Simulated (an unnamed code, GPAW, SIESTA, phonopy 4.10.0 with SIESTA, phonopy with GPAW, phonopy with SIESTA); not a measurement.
# SnH2 (P-3m1): zone-centre modes from displaced atoms, part 2 of 3

Aim: the zone-centre modes of SnH2 (P-3m1) from the forces on displaced atoms, in more than one program.

unnamed code; DFT LDA, scalar-relativistic, plane waves, PAW (first level; the others are named where they enter).

So far. Step 2 (A first look): No gap opens on this mesh, so smearing is kept; the start stands at -6.6 GPa. Step 5 (Tight relaxation): The pressure is down to 6.0e-4 GPa, small enough for phonons.

The structure was built from a prototype and need not be the compound's stable phase.

## Step 6: Linear response in the unnamed code

Linear response needs no supercell and no finite shift, so it serves as the reference.

File input.yaml:

```yaml
crystal:
  lattice:
    - [3.5674980393, 0.0, 0.0]
    - [-1.7837490197, 3.08954393, 0.0]
    - [0.0, 0.0, 3.1278513255]
  atoms:
    - { symbol: Sn, position: [0.0, 0.0, 0.0] }
    - { symbol: H, position: [0.3333333333, 0.6666666667, 0.2180782719] }
    - { symbol: H, position: [0.6666666667, 0.3333333333, 0.7819217281] }
kpoints:
  mp_grid: { grid: [12, 12, 12] }
hamiltonian:
  xc: lda
scf:
  occupations: { method: fermi_dirac, width: 0.1 }
output:
  eigenvalues: true
phonons:
  method: dfpt
```

Launch:

```
$ dft run input.yaml --threads 2 --pin off --max-ram 5120MiB --backend cpu --events-out ev --progress --plain --runs-dir out
```

Numbers of over 12 decimals in the logs are rounded to 6 here.

The program printed:

```text
[...]
Crystal: 3 atoms, lattice volume = 34.475 Å³
Basis set: ecut = 420 eV, 653 PW (Γ), exchange–correlation on 48×48×48 points (8 copies of the dense FFT grid, shifted against one another)
Bands: 12, of which v1, the nominal top of the filled ones, is band 8 counted from 1 (7 counted from 0)
Symmetry: 12 space group operations
k-points: 476 of 1728 (irreducible under 2 space group operations, time reversal used)
[...]
SCF iter   1: F=—  HF=-5909.556915 eV  |F-HF|=—  |Δ(HF+E_count)|=         —  Δρ=1.21e-2  dr2=3.94e-2  ethr=1.77e-3  ⟨swp⟩=5.1  Hψ=32403  notcnv=0
[...]
SCF iter   9: F=-5909.540332 eV  HF=-5909.540332 eV  |F-HF|=1.82e-12  |Δ(HF+E_count)|=  2.00e-11  Δρ=2.75e-8  dr2=2.07e-13  ethr=1.00e-12  ⟨swp⟩=5.3  Hψ=22514  notcnv=0
SCF 1 converged in 9 iterations: F = -5909.540332 eV  dr2 = 2.07e-13
[...]
DFPT response loops at Γ: preconditioner auto → Kerker (q_TF=auto, 2.401 Å⁻¹) (partly filled bands, converged f_vac=0.000); β = 1.00, the filter's whole step (`scf.mixing.beta` (0.50) is not read by the response loops under this deck's `scf.mixing.preconditioner`; to damp them name `kerker` or `kerker_dos`, under which they read `scf.mixing.beta`, and type it under 1.00, their step now; both keys bind the ground state too); Broyden in place of MSR1
SCF converged after 9 iterations
Free energy (F): -5909.540332 eV
[...]
Internal energy: -5909.525666 eV  (E = F + TS)
E sigma→0 (E₀):  -5909.532999 eV
Entropy (-TS):   -0.014666 eV (-4.889 meV/atom)
Fermi energy:    8.462359 eV
[...]
--- Band table (eV; the first three rows and the last of 476) ---
  k-point 0: bands = [... 4 lower, -12.8065, -3.3625, 7.6858, 12.1017, 12.3536, 12.3536, 14.7596, 16.3194]
  k-point 1: bands = [... 4 lower, -12.8127, -3.2624, 7.4340, 12.1173, 12.4636, 12.4636, 13.6482, 16.8468]
  k-point 2: bands = [... 4 lower, -12.8294, -2.9642, 6.6523, 12.0183, 12.7832, 12.7832, 12.8478, 17.1080]
  k-point 475: bands = [... 4 lower, -12.7316, 2.0929, 4.6366, 5.9004, 7.0249, 10.7017, 11.4335, 18.0631]
--- Phonons (Γ-DFPT): 4 representative perturbations + reference, on 476 of 1728 k-points (Σ response iterations 14) ---
  k mesh reduced under 2 symmetry operations, with k and −k counted as one. Each operation leaves every solved perturbation unchanged. A smaller set is not used because it would not reduce the number of displacements times k-points to solve
  ASR residual: 5.176e-5 → 0.000e0 eV/Å²; symmetrization residual: 3.195e-7 eV/Å²
  ASR residual per site (eV/Å²): 5.18e-5 1.97e-5 1.97e-5
  Γ frequencies (cm⁻¹): -283.12 -283.12 0.00 0.00 0.00 460.01 799.59 895.68 895.68
  non-analytic LO–TO correction: not included (Born effective charges unavailable; polar crystals: no LO–TO splitting at Γ)
```

Elapsed: 38 s, on 2 threads of Arm Neoverse V1, shared host; peak memory 0.87 GiB; 74 s of CPU time.

Worked out from the results:

| Property | Result |
| --- | --- |
| sum-rule residual before enforcement | 5.18e-5 eV/Å² |
| highest optical zone-centre mode (no LO-TO term) | 895.7 cm⁻¹ |
| lowest optical zone-centre mode | -283.1 cm⁻¹ |

No LO-TO term; unit eigenvectors of the mass-weighted matrix. Modes at Γ, with each element's share of the kinetic energy (negative means imaginary):

```tsv
mode	frequency (cm⁻¹)	Sn %	H %
1	-283.1	2	98
2	-283.1	2	98
3	0.0	98	2
4	0.0	98	2
5	0.0	98	2
6	460.0	2	98
7	799.6	0	100
8	895.7	0	100
9	895.7	0	100
```

Displacements in mode 1 (-283.1 cm⁻¹), the largest set to 1:
```
Sn1  0.00 -0.02  0.00
H2   0.00  1.00  0.00
H3   0.00  1.00  0.00
```

Displacements in mode 8 (895.7 cm⁻¹), the largest set to 1:
```
Sn1  0.00  0.00  0.00
H2  -0.13  1.00  0.00
H3   0.13 -1.00  0.00
```

The lowest optical mode at Γ is imaginary, 283i cm⁻¹.

## Step 7: Relaxing the atoms, SIESTA LDA TZP

The cell is kept, and the atoms are brought to rest at this level, so that the force constants belong to its own geometry. Strictly confined atomic orbitals (TZP) keep the basis small; forces then carry an error of the basis and a ripple from the real-space grid.

This step: DFT LDA, numerical atomic orbitals (TZP), PseudoDojo norm-conserving pseudopotentials converted to PSML (SIESTA 5.4.2).

File relax.py:

```python
import os
import numpy as np
from ase.io import read, write
from ase.units import Rydberg
from ase.calculators.siesta import Siesta
from ase.calculators.siesta.parameters import Species
from ase.constraints import FixSymmetry
from ase.optimize import BFGS

def calculator(label):
    return Siesta(label='siesta', directory=label, command='mpirun -n 2 siesta < PREFIX.fdf > PREFIX.out', xc='PW92', basis_set='TZP',
                  energy_shift=0.002 * Rydberg, mesh_cutoff=300 * Rydberg, spin='non-polarized', pseudo_path=os.path.abspath('pseudo'), symlink_pseudos=True,
                  species=[Species(symbol=e, basis_set='TZP', pseudopotential=e + '.psml') for e in ['Sn', 'H']],
                  fdf_arguments={'kgrid.MonkhorstPack': ['12 0 0 0.0', '0 12 0 0.0', '0 0 12 0.0'], 'SCF.DM.Tolerance': 1e-6, 'MaxSCFIterations': 200, 'SCF.MustConverge': True,
                                 'ElectronicTemperature': '0.1 eV', 'SCF.Mixer.Weight': 0.2, 'SCF.Mixer.History': 8, 'Diag.ParallelOverK': True})

atoms = read('POSCAR')
atoms.set_constraint(FixSymmetry(atoms, symprec=1e-3))
atoms.calc = calculator('relax')
opt = BFGS(atoms, trajectory='relax.traj')
if not opt.run(fmax=0.002, steps=80):
    raise RuntimeError('relaxation not converged')
print('cell', atoms.cell.cellpar().round(4), 'volume per atom', round(atoms.get_volume() / len(atoms), 4))
```

File POSCAR:

```
Sn H 
 1.0000000000000000
     3.5674980393115572    0.0000000000288674   -0.0000000000000000
    -1.7837490196807784    3.0895439299805512    0.0000000000000000
    -0.0000000000000000   -0.0000000000000000    3.1278513255366738
 Sn  H  
   1   2
Direct
 -0.0000000000000000 -0.0000000000000000 -0.0000000000000000
  0.3333333333333332  0.6666666666666665  0.2180782718720289
  0.6666666666666666  0.3333333333333333  0.7819217281279712
```

Launch:

```
$ python relax.py
```

The program printed:

```text
[clock times left out]
Step          Energy          fmax
BFGS:    0    -2167.922421        0.041915
BFGS:    1    -2167.922470        0.040491
BFGS:    2    -2167.923149        0.001524
cell [  3.5675   3.5675   3.1279  90.      90.     120.    ] volume per atom 11.4917
```

Relaxation path:

```tsv
step	energy less that of the first step (eV)	largest force (eV/Å)
1	0.0000	0.0419
2	0.0000	0.0405
3	-0.0007	0.0015
```

The atoms that moved most (Å):

```tsv
atom	dx	dy	dz	length
H3	0.000	0.000	-0.018	0.018
H2	0.000	0.000	0.018	0.018
```

Final coordinates:

```cif
data_structure
_symmetry_space_group_name_H-M 'P 1'
_symmetry_Int_Tables_number 1
_cell_length_a 3.5675
_cell_length_b 3.5675
_cell_length_c 3.1279
_cell_angle_alpha 90.000
_cell_angle_beta 90.000
_cell_angle_gamma 120.000
_cell_volume 34.47
loop_
_atom_site_label
_atom_site_type_symbol
_atom_site_fract_x
_atom_site_fract_y
_atom_site_fract_z
_atom_site_occupancy
Sn1 Sn 0.00000 0.00000 0.00000 1
H2 H 0.33333 0.66667 0.22371 1
H3 H 0.66667 0.33333 0.77629 1
```

The free energy falls by 0.2 meV an atom, and the optimiser's largest gradient ends at 0.002 eV/Å.

## Step 8: Forces on displaced atoms, SIESTA LDA TZP

At the zone centre all cells move alike, so single atoms of the unit cell are moved, by 0.02 Å along the few directions that symmetry leaves unlike.

File forces.py:

```python
import os
import numpy as np
from ase.io import read, write
from ase.units import Rydberg
from ase.calculators.siesta import Siesta
from ase.calculators.siesta.parameters import Species
from glob import glob

def calculator(label):
    return Siesta(label='siesta', directory=label, command='mpirun -n 2 siesta < PREFIX.fdf > PREFIX.out', xc='PW92', basis_set='TZP',
                  energy_shift=0.002 * Rydberg, mesh_cutoff=300 * Rydberg, spin='non-polarized', pseudo_path=os.path.abspath('pseudo'), symlink_pseudos=True,
                  species=[Species(symbol=e, basis_set='TZP', pseudopotential=e + '.psml') for e in ['Sn', 'H']],
                  fdf_arguments={'kgrid.MonkhorstPack': ['12 0 0 0.0', '0 12 0 0.0', '0 0 12 0.0'], 'SCF.DM.Tolerance': 1e-6, 'MaxSCFIterations': 200, 'SCF.MustConverge': True,
                                 'ElectronicTemperature': '0.1 eV', 'SCF.Mixer.Weight': 0.2, 'SCF.Mixer.History': 8, 'Diag.ParallelOverK': True})

forces = []
for name in sorted(glob('POSCAR-*')):
    atoms = read(name, format='vasp')
    atoms.calc = calculator(name.replace('POSCAR', 'disp'))
    forces.append(atoms.get_forces())
    print(name, 'energy', round(atoms.get_potential_energy(), 6), 'eV  largest force', round(float(abs(forces[-1]).max()), 5), 'eV/A', flush=True)
np.save('forces.npy', np.array(forces))
```

File POSCAR:

```
Sn H 
 1.0000000000000000
     3.5674980023381657    0.0000000000000000    0.0000000000000000
    -1.7837490011690829    3.0895438979750884    0.0000000000000000
     0.0000000000000000    0.0000000000000000    3.1278513000000001
 Sn  H  
   1   2
Direct
  0.0000000000000000  0.0000000000000000  0.0000000000000000
  0.3333333333333334  0.6666666666666667  0.2237112000000000
  0.6666666666666666  0.3333333333333334  0.7762888000000000
```

File displace.py:

```python
import phonopy
from phonopy.interface.calculator import read_crystal_structure, write_supercells_with_displacements

cell, info = read_crystal_structure('POSCAR', interface_mode='vasp')
ph = phonopy.Phonopy(cell, supercell_matrix=[1, 1, 1], primitive_matrix='P')
ph.generate_displacements(distance=0.02)
write_supercells_with_displacements('vasp', ph.supercell, ph.supercells_with_displacements)
ph.save('phonopy_disp.yaml')
print(len(ph.supercells_with_displacements), 'displaced supercells of', len(ph.supercell), 'atoms')
```

Launch:

```
$ python displace.py
$ python forces.py
```

The program printed:

```text
POSCAR-001 energy -2167.907767 eV  largest force 0.02223 eV/A
POSCAR-002 energy -2167.907461 eV  largest force 0.02396 eV/A
POSCAR-003 energy -2167.907645 eV  largest force 0.02426 eV/A
```

The largest force components lie between 0.022 and 0.024 eV/Å.

## Step 9: From forces to phonons, SIESTA LDA TZP

Forces over shifts give the constants, symmetry fills in the rest, and the drift of the forces is removed so that the acoustic modes vanish at Γ.

File phonons.py:

```python
import numpy as np
import phonopy

ph = phonopy.load('phonopy_disp.yaml', produce_fc=False, is_nac=False)
f = np.load('forces.npy')
ph.forces = f - f.mean(axis=1, keepdims=True)
ph.produce_force_constants()
ph.symmetrize_force_constants()
ph.run_qpoints([[0, 0, 0]])
print('THz', np.round(ph.qpoints.frequencies[0], 3))
ph.set_irreps([0, 0, 0], degeneracy_tolerance=0.05)
ph.show_irreps()
```

Launch:

```
$ python phonons.py
```

The program printed:

```text
THz [-4.827 -4.827 -0.     0.     0.    14.525 24.609 27.428 27.428]

-------------------------------
  Irreducible representations
-------------------------------
q-point: [0. 0. 0.]
Point group: -3m
Point group at q-point: -3m

Original rotation matrices:

     1         2         3         4         5         6
 --------  --------  --------  --------  --------  --------
  1  0  0  -1  0  0   0 -1  0   0  1  0  -1  1  0   1 -1  0
  0  1  0   0 -1  0   1 -1  0  -1  1  0  -1  0  0   1  0  0
  0  0  1   0  0 -1   0  0  1   0  0 -1   0  0  1   0  0 -1

     7         8         9        10        11        12
 --------  --------  --------  --------  --------  --------
  0  1  0   0 -1  0   1 -1  0  -1  1  0  -1  0  0   1  0  0
  1  0  0  -1  0  0   0 -1  0   0  1  0  -1  1  0   1 -1  0
  0  0 -1   0  0  1   0  0 -1   0  0  1   0  0 -1   0  0  1

Transformation matrix:

 1.000 -0.000  0.000
 0.000  1.000  0.000
 0.000  0.000  1.000

Rotation matrices after transformation matrix:

     E         i        C3        S6        C3        S6
 --------  --------  --------  --------  --------  --------
  1  0  0  -1  0  0   0 -1  0   0  1  0  -1  1  0   1 -1  0
  0  1  0   0 -1  0   1 -1  0  -1  1  0  -1  0  0   1  0  0
  0  0  1   0  0 -1   0  0  1   0  0 -1   0  0  1   0  0 -1

    C2'       sgd       C2'       sgd       C2'       sgd
 --------  --------  --------  --------  --------  --------
  0  1  0   0 -1  0   1 -1  0  -1  1  0  -1  0  0   1  0  0
  1  0  0  -1  0  0   0 -1  0   0  1  0  -1  1  0   1 -1  0
  0  0 -1   0  0  1   0  0 -1   0  0  1   0  0 -1   0  0  1

Character table:

  1 (  -4.827): Eu
    ( 2,   0.0) ( 2, 180.0) ( 1, 180.0) ( 1,   0.0) ( 1, 180.0) ( 1,   0.0)
    ( 0,   0.0) ( 0,   0.0) ( 0,   0.0) ( 0,   0.0) ( 0,   0.0) ( 0,   0.0)

  3 (  -0.000): Not found. Try adjusting tolerance value in IRREPS.
    ( 3,   0.0) ( 3, 180.0) ( 0,   0.0) ( 0,   0.0) ( 0,   0.0) ( 0,   0.0)
    ( 1, 180.0) ( 1,   0.0) ( 1, 180.0) ( 1,   0.0) ( 1, 180.0) ( 1,   0.0)

  6 (  14.525): A2u
    ( 1,   0.0) ( 1, 180.0) ( 1,   0.0) ( 1, 180.0) ( 1,   0.0) ( 1, 180.0)
    ( 1, 180.0) ( 1,   0.0) ( 1, 180.0) ( 1,   0.0) ( 1, 180.0) ( 1,   0.0)

  7 (  24.609): A1g
    ( 1,   0.0) ( 1,   0.0) ( 1,   0.0) ( 1,   0.0) ( 1,   0.0) ( 1,   0.0)
    ( 1,   0.0) ( 1,   0.0) ( 1,   0.0) ( 1,   0.0) ( 1,   0.0) ( 1,   0.0)

  8 (  27.428): Eg
    ( 2,   0.0) ( 2,   0.0) ( 1, 180.0) ( 1, 180.0) ( 1, 180.0) ( 1, 180.0)
    ( 0,   0.0) ( 0,   0.0) ( 0,   0.0) ( 0,   0.0) ( 0,   0.0) ( 0,   0.0)
```

Worked out from the results:

* highest optical zone-centre mode (no LO-TO term): 914.9 cm⁻¹
* lowest optical zone-centre mode: -161.0 cm⁻¹

No LO-TO term; unit eigenvectors of the mass-weighted matrix. The modes at Γ (shares of kinetic energy by element, %) (negative means imaginary):

```tsv
mode	frequency (cm⁻¹)	Sn %	H %
1	-161.0	2	98
2	-161.0	2	98
3	0.0	98	2
4	0.0	98	2
5	0.0	98	2
6	484.5	2	98
7	820.9	0	100
8	914.9	0	100
9	914.9	0	100
```

Displacements in mode 2 (-161.0 cm⁻¹), the largest set to 1:
```
Sn1  0.00 -0.02  0.00
H2   0.00  1.00  0.00
H3   0.00  1.00  0.00
```

Displacements in mode 8 (914.9 cm⁻¹), the largest set to 1:
```
Sn1  0.00  0.00  0.00
H2   0.00  1.00  0.00
H3   0.00 -1.00  0.00
```

The highest optical mode goes from 896 cm⁻¹ in the first level to 915 cm⁻¹ in the same cell.

## Step 10: Side by side: unnamed-code LDA and SIESTA LDA TZP

Modes are matched by rank at each shared wavevector, so modes of unlike symmetry can be paired where their order differs.

Worked out from the results:

| Property | Result |
| --- | --- |
| root-mean-square difference | 72.59 cm⁻¹ |
| largest difference | 122.1 cm⁻¹ |

Mode numbers are those of the first run; the acoustic modes at Γ are left out. Frequencies side by side, by row:

```tsv
q (reciprocal lattice)	mode	unnamed-code LDA (cm⁻¹)	SIESTA LDA TZP (cm⁻¹)
0 0 0	1	-283.1	-161
0 0 0	2	-283.1	-161
0 0 0	6	460	484.5
0 0 0	7	799.6	820.9
0 0 0	8	895.7	914.9
0 0 0	9	895.7	914.9
```

The largest difference on the solved modes is 122.1 cm⁻¹, 14 % of the first level's highest frequency, between 283i and 161i cm⁻¹ as paired by rank.

(Continued in part 3 of 3.)

[Host names and launcher messages were left out of these logs when they were recorded.]

[Logs are printed without paths, hosts, clocks, repeated set-up lines and the standing remarks that a program may print on its own settings, such as how far it seeks lower states.]

[Hosts, paths, dates, database ids (printed as entryN), source tags and the programs' standing remarks are cut or masked in the printed files.]
